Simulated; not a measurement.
# 1T-FeI2 monolayer in a perpendicular field, part 2 of 2

What dipole does a perpendicular field induce in the 1T-FeI2 monolayer? A positive field points along +c.

Plane-wave DFT, PBE-D3(BJ), built-in PAW.

So far. Step 2 (Relaxation): The lattice constant a goes from 3.708 to 3.962 Å.

### 3. Atoms held, field 0

A sawtooth potential applies the field, turning back in the middle of the vacuum. With the dipole correction the typed value is the field outside the slab. The induced dipole is small, so the SCF threshold is tight.

The cell differs from the one that the last finished run ended in (c 37.371 → 21.261 Å).

Input file input.yaml:

```yaml
crystal:
  lattice:
    - [3.9617202638, 0.0, 0.0]
    - [-1.9808601319, 3.4309503912, 0.0]
    - [0.0, 0.0, 21.2610006927]
  atoms:
    - { symbol: I, position: [0.6666666667, 0.3333333333, 0.4233102726], spin: 0.16 }
    - { symbol: Fe, position: [0.0, 0.0, 0.5], spin: 3.43 }
    - { symbol: I, position: [0.3333333333, 0.6666666667, 0.5766897274], spin: 0.16 }
magnetization:
  spin_polarized: true
kpoints:
  mp_grid: { grid: [18, 18, 1] }
  band_path:
    path: [[0, 0, 0], [0.5, 0, 0], [0.33333333, 0.33333333, 0], [0, 0, 0]]
    npoints: 16
hamiltonian:
  xc: pbe
  dispersion: d3bj
scf:
  occupations: { method: fermi_dirac, width: 0.02585 }
  convergence: { dr2_threshold: 1.0e-10 }
efield:
  axis: 3
  dipole_correction: true
  ramp_position: 0.97
  ramp_width: 0.06
  amplitude: 0
output:
  dos: { projected: true, e_range: [-6, 5] }
  write_potential: true
  write_density: true
  volumetric_format: npy
  elf: true
```

Launch:

```console
$ dft run input.yaml --threads 4 --pin off --max-ram 6144MiB --backend cpu --events-out ev --progress --plain --runs-dir out
```

Numbers of over 12 decimals in the logs are rounded to 6 here.

The program printed:

```text
[...]
Crystal: 3 atoms, lattice volume = 288.989 Å³
Basis set: ecut = 420 eV, 5723 PW (Γ)
Bands: 33, of which v1, the nominal top of the filled ones, is band 25 counted from 1 (24 counted from 0)
Symmetry: 6 space group operations
k-points: 37 of 324 (time reversal used)
[...]
Starting moments: Σ|m| = 3.75 μB on 3 of 3 sites
[...]
SCF iter   1: F=—  HF=-19506.696660 eV  |F-HF|=—  |Δ(HF+E_count)|=         —  Δρ=1.33e-2 (↑1.33e-2 ↓8.11e-3)  dr2=4.23e-1  dr2_m=2.36e-1  M=4.000 μB ∫|m|=4.010 μB  β_m=1.00  ethr=8.12e-4  p=0.000 e·Å  D=1.47e-14 V/Å  ΔV_dip=-0.00 eV  dr2_dipole=3.15e-10  V_vac-E_F(+/−)=4.99/4.99 eV  ⟨swp⟩=1.8  Hψ=17941  notcnv=0
[...]
efield: sawtooth ramp at fractional position 0.9700 (set: `efield.ramp_position`, or a place that a band, a saddle search or an elastic batch's reference lends), width 0.0600; the density the first Hamiltonian is built on has a dipole p = 0.000 e·Å; the dipole correction subtracts the counter field D = 1.47e-14 V/Å, which shifts the + side's vacuum level by -0.00 eV against the − side's; the planar-averaged density in the ramp window peaks in size at 1.7e-5 e/Å³
[...]
SCF iter   2: F=—  HF=-19507.000590 eV  |F-HF|=—  |Δ(HF+E_count)|=   3.04e-1  Δρ=3.56e-3 (↑2.74e-3 ↓3.56e-3)  dr2=5.31e-2  dr2_m=1.65e-3  M=4.000 μB ∫|m|=4.025 μB  β_m=0.34  ethr=8.12e-4  p=0.000 e·Å  D=4.22e-6 V/Å  ΔV_dip=-0.00 eV  dr2_dipole=3.03e-11  V_vac-E_F(+/−)=4.62/4.62 eV  ⟨swp⟩=3.7  Hψ=5481  notcnv=0  defer=38
density mixer auto → msr1: a metal under ldos (density of states about μ 1.11 of a free-electron gas's, 54 screened modes)
SCF iter   3: F=—  HF=-19507.251252 eV  |F-HF|=—  |Δ(HF+E_count)|=   2.51e-1  Δρ=3.65e-3 (↑3.65e-3 ↓2.36e-3)  dr2=3.56e-2  dr2_m=8.73e-3  M=4.000 μB ∫|m|=4.031 μB  β_m=0.55  ethr=1.06e-4  p=0.000 e·Å  D=1.08e-5 V/Å  ΔV_dip=-0.00 eV  dr2_dipole=2.68e-9  V_vac-E_F(+/−)=4.56/4.56 eV  ⟨swp⟩=3.8  Hψ=5619  notcnv=0  defer=152
[...]
SCF iter  13: F=-19507.388543 eV  HF=-19507.388543 eV  |F-HF|=4.37e-11  |Δ(HF+E_count)|=  1.82e-11  Δρ=3.08e-8 (↑3.08e-8 ↓1.93e-8)  dr2=2.21e-12  dr2_m=1.08e-12  M=4.000 μB ∫|m|=4.027 μB  ethr=1.00e-12  p=0.000 e·Å  D=2.11e-8 V/Å  ΔV_dip=-0.00 eV  dr2_dipole=1.32e-14  V_vac-E_F(+/−)=4.87/4.87 eV  ⟨swp⟩=10.1  Hψ=10458  notcnv=0
[...]
SCF 1 converged in 13 iterations: F = -19507.388543 eV  dr2 = 2.21e-12
[...]
the search or the solves at the SCF's close seem to have found levels that the self-consistency loop had missed (the run counts 2). By its estimate they hold under 1e-12 electrons; where the run keeps them, the occupations were computed again with them
[...]
NSCF: frozen V_eff on 49 k-points
efield: sawtooth ramp at fractional position 0.9700 (kept from the solve that this one continues, or follows in the run), width 0.0600; the density the first Hamiltonian is built on has a dipole p = 0.000 e·Å; the dipole correction subtracts the counter field D = 2.11e-8 V/Å, which shifts the + side's vacuum level by -0.00 eV against the − side's; the planar-averaged density in the ramp window peaks in size at 1.6e-5 e/Å³
SCF converged after 13 iterations
Magnetization: 4.0000 μB (27.0000 up, 23.0000 down)
Absolute magnetization: 4.0283 μB (∫|ρ↑−ρ↓|, with the PAW one-centre terms)
[...]
Per-site moments (μB) at R_I (Å): [(0.162522, 1.158697), (3.429323, 1.158697), (0.162522, 1.158697)]
Free energy (F): -19507.388543 eV
[...]
Internal energy: -19507.383090 eV  (E = F + TS)
E sigma→0 (E₀):  -19507.385817 eV
Entropy (-TS):   -0.005454 eV (-1.818 meV/atom)
Fermi energy:    -0.726692 eV
Dipole field:    D = -0.000000 V/Å  (p = -0.000000 e·Å, saw-weighted, corrected)
Work function:   Φ+ = 4.8742 eV   Φ− = 4.8742 eV
Levels:          The Fermi level and band energies are counted from a zero that moves with the ramp; work functions are not
[...]
--- Band table (eV; the first three rows and the last of 74) ---
  k-point 0 ↑: bands = [... 21 lower, -3.7188, -2.9896, -1.9265, -1.9265, -1.0628, -1.0628, 2.4105, 3.3154, ... 4 higher]
  k-point 1 ↑: bands = [... 21 lower, -3.7245, -2.9530, -2.0678, -1.9575, -1.2021, -1.0816, 2.5324, 3.4921, ... 4 higher]
  k-point 2 ↑: bands = [... 21 lower, -3.7319, -2.8628, -2.4000, -2.0502, -1.5435, -1.1283, 2.8217, 3.7844, ... 4 higher]
  k-point 36 ↓: bands = [... 21 lower, -3.3250, -0.5814, -0.5814, -0.4061, 0.4062, 0.4062, 3.2031, 4.9632, ... 4 higher]
```

Wall time 23 s (4 threads of Intel Xeon Platinum 8488C (Sapphire Rapids), shared host); peak memory 1.1 GiB.

Numbers from this step:

```
energy at zero smearing   : -19507.3858 eV
site moments              : 0.1625, 3.429, 0.1625 μB
work function, upper face : 4.874 eV
dipole along the normal   : -1.72e-7 e·Å
```

Running mean over a fixed 2.5 Å (it still follows the layers) of the planar mean; the ramp of the sawtooth is left out. Table of electron's electrostatic potential energy less the Fermi level by z:

| z (Å) | electron's electrostatic potential energy less the Fermi level (eV) |
| --- | --- |
| 3.0 | 4.87 |
| 3.5 | 4.87 |
| 4.0 | 4.87 |
| 4.5 | 4.87 |
| 5.0 | 4.87 |
| 5.5 | 4.86 |
| 6.0 | 4.83 |
| 6.5 | 4.68 |
| 7.0 | 4.01 |
| 7.5 | 2.67 |
| 8.0 | 1.29 |
| 8.5 | -0.270 |
| 9.0 | -1.86 |
| 9.5 | -3.43 |
| 10.0 | -4.08 |
| 10.5 | -4.34 |
| 11.0 | -4.23 |
| 11.5 | -3.88 |
| 12.0 | -2.75 |
| 12.5 | -1.08 |
| 13.0 | 0.487 |
| 13.5 | 1.96 |
| 14.0 | 3.34 |
| 14.5 | 4.44 |
| 15.0 | 4.77 |
| 15.5 | 4.85 |
| 16.0 | 4.87 |
| 16.5 | 4.87 |
| 17.0 | 4.87 |
| 17.5 | 4.87 |
| 18.0 | 4.87 |

The density of states has structure finer than the step of the table below, so its rows give means over 0.25 eV, whole bins alone (the curve runs from -6 to 1.99 eV). Peaks (eV: height): total -4.570: 8.15, -4.070: 8.95, -2.990: 11.0, -2.750: 8.01, -2.440: 8.44, 0.150: 10.5, 0.510: 8.88; up -4.570: 6.95, -4.070: 8.18, -3.990: 5.66, -3.930: 6.25, -2.990: 9.54, -2.750: 5.18, -0.870: 5.02; down -4.400: 4.32, -2.500: 5.36, -0.240: 4.26, 0.150: 10.5, 0.510: 8.88, 1.060: 4.76, 1.310: 6.72.

The density of states by energy, zero at the Fermi level; means over each step; values in states/eV a cell:

| energy (eV) | total | up | down |
| --- | --- | --- | --- |
| -5.75 | 0 | 0 | 0 |
| -5.50 | 0.605 | 0.605 | 0 |
| -5.25 | 1.40 | 1.11 | 0.281 |
| -5.00 | 2.22 | 1.39 | 0.832 |
| -4.75 | 2.88 | 1.55 | 1.33 |
| -4.50 | 4.79 | 2.76 | 2.03 |
| -4.25 | 2.95 | 1.17 | 1.79 |
| -4.00 | 5.94 | 5.20 | 0.734 |
| -3.75 | 1.89 | 1.31 | 0.585 |
| -3.50 | 1.92 | 1.28 | 0.638 |
| -3.25 | 5.04 | 3.05 | 1.99 |
| -3.00 | 7.02 | 5.22 | 1.80 |
| -2.75 | 5.33 | 2.65 | 2.67 |
| -2.50 | 6.35 | 2.51 | 3.85 |
| -2.25 | 4.58 | 2.17 | 2.40 |
| -2.00 | 3.19 | 1.45 | 1.74 |
| -1.75 | 1.25 | 0.637 | 0.614 |
| -1.50 | 0.733 | 0.404 | 0.329 |
| -1.25 | 2.58 | 2.34 | 0.241 |
| -1.00 | 2.66 | 2.60 | 0.0661 |
| -0.75 | 2.08 | 2.08 | 0 |
| -0.50 | 1.29 | 1.10 | 0.192 |
| -0.25 | 2.85 | 0.108 | 2.74 |
| 0.00 | 2.92 | 0 | 2.92 |
| 0.25 | 2.02 | 0 | 2.02 |
| 0.50 | 3.46 | 0 | 3.46 |
| 0.75 | 0 | 0 | 0 |
| 1.00 | 2.58 | 0 | 2.58 |
| 1.25 | 4.03 | 0 | 4.03 |
| 1.50 | 1.48 | 0 | 1.48 |
| 1.75 | 0 | 0 | 0 |

Projected DOS per atom over height of the atomic layer and energy from the Fermi level. Layers: I Fe I from below.

Values in states/eV, 22 rows by 3 columns, each cell a mean:
```
0.00 0.00 0.00
0.35 1.79 0.35
0.35 2.17 0.35
0.01 0.18 0.01
0.06 2.77 0.06
0.13 3.16 0.13
0.20 1.59 0.20
0.77 0.52 0.77
0.97 0.75 0.97
0.45 0.25 0.45
0.83 0.24 0.83
1.61 0.87 1.61
2.03 2.10 2.03
1.39 3.40 1.39
1.18 2.13 1.18
0.50 0.72 0.50
1.28 3.22 1.28
1.27 0.85 1.27
1.35 0.82 1.35
0.70 0.56 0.70
0.22 0.20 0.22
0.00 0.00 0.00
```
Columns: height of the atomic layer (Å) from 9 to 12.3; rows upwards: energy from the Fermi level (eV) from -5.96 to 1.96.

Projected DOS per atom, spin up over height of the atomic layer and energy from the Fermi level. Layers: I Fe I from below.

Ten even steps from '0' (0.00 states/eV) to '9' (3.16 states/eV), each cell a mean:
```
000
000
000
000
000
000
000
212
222
101
101
212
141
191
161
020
292
121
212
111
000
000
```
Columns: height of the atomic layer (Å) from 9 to 12.3; rows upwards: energy from the Fermi level (eV) from -5.96 to 1.96.

Projected DOS per atom, spin down over height of the atomic layer and energy from the Fermi level. Layers: I Fe I from below.

Values in states/eV, 22 rows by 3 columns, each cell a mean:
```
0.00 0.00 0.00
0.35 1.79 0.35
0.35 2.17 0.35
0.01 0.18 0.01
0.06 2.77 0.06
0.13 3.16 0.13
0.03 1.50 0.03
0.00 0.00 0.00
0.06 0.01 0.06
0.13 0.05 0.13
0.50 0.09 0.50
0.88 0.32 0.88
1.43 0.75 1.43
0.88 0.27 0.88
0.74 0.16 0.74
0.26 0.06 0.26
0.40 0.06 0.40
0.92 0.21 0.92
0.46 0.27 0.46
0.25 0.16 0.25
0.00 0.00 0.00
0.00 0.00 0.00
```
Columns: height of the atomic layer (Å) from 9 to 12.3; rows upwards: energy from the Fermi level (eV) from -5.96 to 1.96.

Deep bands are left out, so band numbers here count from the lowest band kept and differ from the log's. Electronic bands along the path, in eV, zero at the Fermi level; # counts the bands kept:

| point | up #8 | up #9 | up #10 | up #11 | down #7 | down #8 | down #9 | down #10 |
| --- | --- | --- | --- | --- | --- | --- | --- | --- |
| Γ | -1.20 | -1.20 | -0.34 | -0.34 | -0.32 | -0.32 | 0.24 | 1.54 |
| halfway | -2.24 | -1.77 | -1.32 | -0.53 | -0.31 | 0.10 | 0.50 | 1.06 |
| M | -2.76 | -2.56 | -0.91 | -0.61 | -0.41 | 0.17 | 0.45 | 1.32 |
| halfway | -2.65 | -2.46 | -1.11 | -0.95 | -0.08 | 0.17 | 0.40 | 1.06 |
| K | -2.51 | -2.51 | -1.19 | -1.19 | 0.15 | 0.15 | 0.32 | 1.13 |
| halfway | -2.47 | -1.93 | -1.12 | -0.93 | -0.11 | 0.06 | 0.51 | 1.02 |
| Γ | -1.20 | -1.20 | -0.34 | -0.34 | -0.32 | -0.32 | 0.24 | 1.54 |

Spin density in the ca plane at fractional y = 0.000, with atoms of Fe within 0.2 Å of it.

Ten even steps from '0' (0.0 e/Å³) to '9' (6.4 e/Å³), each cell a mean:
```
00000000000000000000000264100000000000000000
00000000000000000000000000000000000000000000
00000000000000000000000000000000000000000000
00000000000000000000000000000000000000000000
00000000000000000000000000000000000000000000
00000000000000000000000000000000000000000000
00000000000000000000000000000000000000000000
00000000000000000000000000000000000000000000
00000000000000000000000121000000000000000000
00000000000000000000000397100000000000000000
```
Columns run along c (16.0 Å, from fractional 0.09 to 0.84 of the cell), rows up along a (4.0 Å). Atoms in or near the plane, at fractional coordinates: Fe at (0.50, 0.00).

Electrostatic potential energy in the ca plane at fractional y = 0.000, with atoms of Fe within 0.2 Å of it. With pseudopotentials it is smooth inside the atoms' cores, unlike the true potential.

Values in eV, 6 rows by 16 columns, each cell a mean:
```
  4   4   4   4   4   4   4   1 -19 -19   1   4   4   4   4   4
  4   4   4   4   4   4   2   0  -4  -4   0   2   4   4   4   4
  4   4   4   4   4   4   0  -5   1   1  -5   0   4   4   4   4
  4   4   4   4   4   4   1  -3   1   1  -3   1   4   4   4   4
  4   4   4   4   4   4   3   1  -9  -9   1   3   4   4   4   4
  4   4   4   4   4   4   4   1 -21 -21   1   4   4   4   4   4
```
Columns run along c (16.0 Å, from fractional 0.09 to 0.84 of the cell; values clipped at the 3rd and 97th percentile), rows up along a (4.0 Å). Atoms in or near the plane, at fractional coordinates: Fe at (0.50, 0.00).

Valence density in the ca plane at fractional y = 0.000, with atoms of Fe within 0.2 Å of it. It is the smooth field of the valence electrons, not physical close to the nuclei.

Values in units of 1e0 e/Å³, 6 rows by 16 columns, each cell a mean:
```
0.0 0.0 0.0 0.0 0.0 0.0 0.0 0.1 5.0 5.0 0.1 0.0 0.0 0.0 0.0 0.0
0.0 0.0 0.0 0.0 0.0 0.0 0.1 0.2 0.3 0.3 0.2 0.1 0.0 0.0 0.0 0.0
0.0 0.0 0.0 0.0 0.0 0.0 0.2 0.4 0.2 0.2 0.4 0.2 0.0 0.0 0.0 0.0
0.0 0.0 0.0 0.0 0.0 0.0 0.1 0.3 0.2 0.2 0.3 0.1 0.0 0.0 0.0 0.0
0.0 0.0 0.0 0.0 0.0 0.0 0.1 0.2 0.6 0.6 0.2 0.1 0.0 0.0 0.0 0.0
0.0 0.0 0.0 0.0 0.0 0.0 0.0 0.1 8.4 8.4 0.1 0.0 0.0 0.0 0.0 0.0
```
Columns run along c (16.0 Å, from fractional 0.09 to 0.84 of the cell), rows up along a (4.0 Å). Atoms in or near the plane, at fractional coordinates: Fe at (0.50, 0.00).

The work function of the upper face is 4.87 eV.

### 4. Atoms held, field 0.1 V/Å

input.yaml, as its differences from that of step 3:

```diff
@@ -27,5 +27,4 @@
   ramp_width: 0.06
-  amplitude: 0
+  amplitude: 0.1
 output:
-  dos: { projected: true, e_range: [-6, 5] }
   write_potential: true
@@ -33,2 +32 @@
   volumetric_format: npy
-  elf: true
```

The program printed:

```text
[...]
Crystal: 3 atoms, lattice volume = 288.989 Å³
Basis set: ecut = 420 eV, 5723 PW (Γ)
Bands: 33, of which v1, the nominal top of the filled ones, is band 25 counted from 1 (24 counted from 0)
Symmetry: 6 space group operations
k-points: 37 of 324 (time reversal used)
[...]
Starting moments: Σ|m| = 3.75 μB on 3 of 3 sites
[...]
k-point 1 ↑: bands = [... 21 lower, -3.7250, -2.9533, -2.0685, -1.9581, -1.2024, -1.0819, 2.5212, 3.4865, ... 4 higher]
  k-point 2 ↑: bands = [... 21 lower, -3.7324, -2.8632, -2.4006, -2.0508, -1.5438, -1.1287, 2.8063, 3.6856, ... 4 higher]
  k-point 36 ↓: bands = [... 21 lower, -3.3116, -0.5824, -0.5813, -0.4066, 0.4051, 0.4063, 3.2023, 4.9484, ... 4 higher]
[key lines of the parts left out:]
SCF converged after 14 iterations
Magnetization: 4.0000 μB (27.0000 up, 23.0000 down)
Free energy (F): -19507.390594 eV
Fermi energy:    -0.727151 eV
Dipole field:    D = 0.025685 V/Å  (p = 0.041020 e·Å, saw-weighted, corrected)
```

Run time: 23 s. Hardware: 4 threads; peak memory 1.1 GiB.

The dipole is 0.0410 e·Å.

### 5. Atoms held, field -0.1 V/Å

input.yaml, as its differences from that of step 4:

```diff
@@ -27,3 +27,3 @@
   ramp_width: 0.06
-  amplitude: 0.1
+  amplitude: -0.1
 output:
```

The program printed:

```text
[...]
Crystal: 3 atoms, lattice volume = 288.989 Å³
Basis set: ecut = 420 eV, 5723 PW (Γ)
Bands: 33, of which v1, the nominal top of the filled ones, is band 25 counted from 1 (24 counted from 0)
Symmetry: 6 space group operations
k-points: 37 of 324 (time reversal used)
[...]
Starting moments: Σ|m| = 3.75 μB on 3 of 3 sites
[...]
k-point 1 ↑: bands = [... 21 lower, -3.7250, -2.9533, -2.0685, -1.9581, -1.2024, -1.0819, 2.5212, 3.4865, ... 4 higher]
  k-point 2 ↑: bands = [... 21 lower, -3.7324, -2.8632, -2.4006, -2.0508, -1.5438, -1.1287, 2.8063, 3.6856, ... 4 higher]
  k-point 36 ↓: bands = [... 21 lower, -3.3116, -0.5824, -0.5813, -0.4066, 0.4051, 0.4063, 3.2023, 4.9484, ... 4 higher]
[key lines of the parts left out:]
SCF converged after 14 iterations
Magnetization: 4.0000 μB (27.0000 up, 23.0000 down)
Free energy (F): -19507.390594 eV
Fermi energy:    -0.727151 eV
Dipole field:    D = -0.025685 V/Å  (p = -0.041020 e·Å, saw-weighted, corrected)
```

Elapsed: 23 s, on 4 threads; peak memory 1.1 GiB.

The dipole is -0.0410 e·Å.

### 6. Response, atoms held

This step: plane-wave DFT, PBE-D3(BJ), built-in PAW; response to a field along the normal, atoms held.

The dipoles give the slope, and the difference of two potentials shows where the field is screened.

Numbers from this step:

```
equivalent conductor thickness p/(ε₀AE) : 5.461 Å
distance between the outer atoms        : 3.261 Å
```

Table of dipole of the cell by applied field:

| applied field (V/Å) | dipole of the cell (e·Å) |
| --- | --- |
| -0.1000 | -0.0410 |
| 0.0000 | -1.7e-7 |
| 0.1000 | 0.0410 |

The total moment stays at 4 μB for applied field from -0.1 to 0.1 V/Å.

Local field over the applied field, running mean. From the potentials at -0.1 and 0.1 V/Å; running mean over 2.5 Å. Local field over applied field against z:

| z (Å) | local field over applied field |
| --- | --- |
| 4.13 | 0.999 |
| 4.43 | 0.999 |
| 4.87 | 0.996 |
| 5.17 | 0.992 |
| 5.61 | 0.980 |
| 5.91 | 0.963 |
| 6.20 | 0.935 |
| 6.64 | 0.860 |
| 6.94 | 0.785 |
| 7.23 | 0.694 |
| 7.68 | 0.543 |
| 7.97 | 0.438 |
| 8.42 | 0.289 |
| 8.71 | 0.206 |
| 9.01 | 0.146 |
| 9.45 | 0.105 |
| 9.74 | 0.0974 |
| 10.04 | 0.0944 |
| 10.48 | 0.0922 |
| 10.78 | 0.0922 |
| 11.22 | 0.0944 |
| 11.52 | 0.0974 |
| 11.81 | 0.105 |
| 12.25 | 0.146 |
| 12.55 | 0.206 |
| 12.85 | 0.289 |
| 13.29 | 0.438 |
| 13.58 | 0.543 |
| 14.03 | 0.694 |
| 14.32 | 0.785 |
| 14.62 | 0.860 |
| 15.06 | 0.935 |
| 15.36 | 0.963 |
| 15.65 | 0.980 |
| 16.09 | 0.992 |
| 16.39 | 0.996 |
| 16.83 | 0.999 |
| 17.13 | 0.999 |

Electrons, planar mean, per unit field. The induced electron density by z:

z (Å), induced electron density (e/Å³ per V/Å) and a bar from the least value:
```
     4.13    0.00000 ###############
     4.43    0.00001 ###############
     4.87    0.00002 ###############
     5.17    0.00003 ###############
     5.61    0.00009 ###############
     5.91    0.00017 ################
     6.20    0.00032 ################
     6.64    0.00075 ##################
     6.94    0.00128 #####################
     7.23    0.00205 ########################
     7.68    0.00328 ##############################
     7.97    0.00335 ##############################
     8.42    0.00158 ######################
     8.71    0.00131 #####################
     9.01    0.00088 ###################
     9.45    0.00002 ###############
     9.74   -0.00055 #############
    10.04   -0.00120 ##########
    10.48   -0.00040 #############
    10.78    0.00040 #################
    11.22    0.00120 ####################
    11.52    0.00055 #################
    11.81   -0.00002 ###############
    12.25   -0.00088 ###########
    12.55   -0.00131 #########
    12.85   -0.00158 ########
    13.29   -0.00335 
    13.58   -0.00328 
    14.03   -0.00205 ######
    14.32   -0.00128 #########
    14.62   -0.00075 ############
    15.06   -0.00032 ##############
    15.36   -0.00017 ##############
    15.65   -0.00009 ###############
    16.09   -0.00003 ###############
    16.39   -0.00002 ###############
    16.83   -0.00001 ###############
    17.13    0.00000 ###############
```

By hand: between -0.1 and 0.1 V/Å the dipole changes by 0.08204 e·Å, a slope of 0.4102 e·Å²/V. A perfect conductor of thickness t has p = ε₀AEt, so t = 180.95 × 0.4102 / 13.592 = 5.46 Å (e/ε₀ = 180.95 V·Å, A in Å²).

The induced dipole is that of a conductor 5.46 Å thick.

### 7. Results

```
gap without field                          : none
work function, upper face                  : 4.87 eV
equivalent conductor thickness, atoms held : 5.46 Å
```

What this shows: The induced dipole equals that of a perfect conductor 5.46 Å thick, while the outer atoms lie 3.26 Å apart. There is no gap over 0.03 eV, with or without the field. For an open d or f shell that can be the fault of a semilocal functional without a Hubbard term. The magnetic order is the one reached from the typed start; other orders were not compared. Spin-orbit coupling is left out, which matters for the bands of elements this heavy.

[Logs are printed without paths, hosts, clocks, repeated set-up lines and the standing remarks that a program may print on its own settings, such as how far it seeks lower states.]

[Hosts, paths, dates, database ids (printed as entryN), source tags and the programs' standing remarks are cut or masked in the printed files.]

[Maps of the electrostatic potential energy from the program leave out the sawtooth potential of an applied field or a dipole correction, so their vacuum need not be flat; planar profiles and work functions include it.]

[The density of states shown here was stored with 400 of the rows of the run's finer table, so its peaks can read low, often by over a quarter, or be missed, and its means over a window can be off by a tenth or more.]
